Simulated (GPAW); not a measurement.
Entries from a set of simulations; values are calculated unless marked as measured.

```xyz
11
Lattice="9.000 0.000 0.000 0.000 9.000 0.000 0.000 0.000 43.460" Properties=species:S:1:pos:R:3 subject="A K chain with one Ag atom in line: transmission at several levels" method="GPAW LCAO, PAW setups; Landauer transmission from Green's functions with principal layers (ASE), zero bias (and 1 further level or step)" program="GPAW 26.7.0" settings_of_one_run="DZP basis, PBE, grid spacing 0.2 Å, smearing width 0.1 eV, energies (-2, 2, 0.05) eV, broadening 0.0001 eV, 1×1×2 SCF mesh, 9 k-points along the leads, period 12.3 Å, temperature 200 K, bias (0.1, 0.2, 0.5, 1, 1.5, 2) V" cost="6 runs, 7.7 min in all on 1 thread of Arm Neoverse V2, shared host (the runs of this entry)" notes="The geometry was built from estimated bond lengths and not relaxed, so the numbers describe this model structure. The run had no spin polarisation, so a magnetic state, which chains and small molecules with open shells often have, wasn’t tested. The currents use the zero-bias T(E) throughout, which holds only while the bias is small against the distance to the nearest feature." conductance="0.377 G₀" transmission_at_the_fermi_level_mean_of_the_spins="0.377" thermopower="about 0 (under 1.5 μV/K)" open_channels_of_the_lead_there="1"
K     4.500    4.500    2.050
K     4.500    4.500    6.150
K     4.500    4.500   10.250
K     4.500    4.500   14.350
K     4.500    4.500   18.450
Ag    4.500    4.500   21.730
K     4.500    4.500   25.010
K     4.500    4.500   29.110
K     4.500    4.500   33.210
K     4.500    4.500   37.310
K     4.500    4.500   41.410
```

[Logs are printed without paths, hosts, clocks, repeated set-up lines and the standing remarks that a program may print on its own settings, such as how far it seeks lower states.]

[Hosts, paths, dates, database ids (printed as entryN), source tags and the programs' standing remarks are cut or masked in the printed files.]
